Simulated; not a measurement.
Entries from a set of simulations; values are calculated unless marked as measured.

```xyz
8
Lattice="2.910 2.910 0.000 -2.910 2.910 0.000 0.000 0.000 11.676" Properties=species:S:1:pos:R:3 pbc="T T T" subject="(PbS)2(CaSe)2 [001] superlattice, started as rocksalt type: the cell at rest" method="DFT LDA, scalar-relativistic, plane waves, PAW" program="unnamed code" settings_of_one_run="cutoff 420 eV, 8×8×2 k-mesh, fixed occupations" cost="3 runs, 37 s in all on 8 threads of Arm Neoverse V1, shared host (the runs of this entry)" notes="The structure was built from a prototype and need not be the compound’s stable phase. Spin-orbit coupling is left out, which can matter for the heavy elements here. The starting cell was built on a prototype and not taken from a measurement, so the phase need not exist." space_group_after_relaxation_within_0p01_a="P4/nmm" lattice_constant_a="4.116 Å" lattice_constant_b="4.116 Å" lattice_constant_c="11.676 Å" volume_per_atom="24.7 Å³" gap_on_the_k_mesh="1.14 eV"
Ca    0.000    0.000    5.793
Ca    0.000    2.910    8.802
Pb    0.000    0.000    0.005
Pb    0.000    2.910    2.914
S     0.000    2.910   -0.097
S     0.000    0.000    3.016
Se    0.000    2.910    5.877
Se    0.000    0.000    8.718
```

[Logs are printed without paths, hosts, clocks, repeated set-up lines and the standing remarks that a program may print on its own settings, such as how far it seeks lower states.]

[Hosts, paths, dates, database ids (printed as entryN), source tags and the programs' standing remarks are cut or masked in the printed files.]
